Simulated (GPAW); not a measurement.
# Calculated records

```
! title: Ballistic transport through a Pd chain with an Au atom on top of one atom, cheap and dear
! method: GPAW LCAO, PAW setups; Landauer transmission from Green's functions with principal layers (ASE), zero bias (and 1 further level or step)
! program: GPAW 26.7.0
! settings of one run: DZP basis, PBE, grid spacing 0.2 Å, smearing width 0.1 eV, energies (-3, 3, 0.075) eV, broadening 0.0001 eV, 1×1×2 SCF mesh, 9 k-points along the leads, period 12.5 Å, temperature 300 K, bias (0.1, 0.2, 0.5, 1, 1.5, 2) V
! cost: 6 runs, 19 min in all on 1 thread of Arm Neoverse V2, shared host (the runs of this entry)
! notes: The geometry was built from estimated bond lengths and not relaxed, so the numbers describe this model structure. The run had no spin polarisation, so a magnetic state, which chains and small molecules with open shells often have, wasn’t tested. Spin-orbit coupling is left out, which matters for the heavy atoms here. The currents use the zero-bias T(E) throughout, which holds only while the bias is small against the distance to the nearest feature.
! conductance: 3.23 G₀
! transmission at the Fermi level, mean of the spins: 3.32
CELL_PARAMETERS angstrom
9.00000 0.00000 0.00000
0.00000 9.00000 0.00000
0.00000 0.00000 37.50000
ATOMIC_POSITIONS crystal
Pd 0.50000 0.50000 0.03333
Pd 0.50000 0.50000 0.10000
Pd 0.50000 0.50000 0.16667
Pd 0.50000 0.50000 0.23333
Pd 0.50000 0.50000 0.30000
Pd 0.50000 0.50000 0.36667
Pd 0.50000 0.50000 0.43333
Pd 0.50000 0.50000 0.50000
Au 0.76882 0.50000 0.50000
Pd 0.50000 0.50000 0.56667
Pd 0.50000 0.50000 0.63333
Pd 0.50000 0.50000 0.70000
Pd 0.50000 0.50000 0.76667
Pd 0.50000 0.50000 0.83333
Pd 0.50000 0.50000 0.90000
Pd 0.50000 0.50000 0.96667
```

[Logs are printed without paths, hosts, clocks, repeated set-up lines and the standing remarks that a program may print on its own settings, such as how far it seeks lower states.]

[Hosts, paths, dates, database ids (printed as entryN), source tags and the programs' standing remarks are cut or masked in the printed files.]
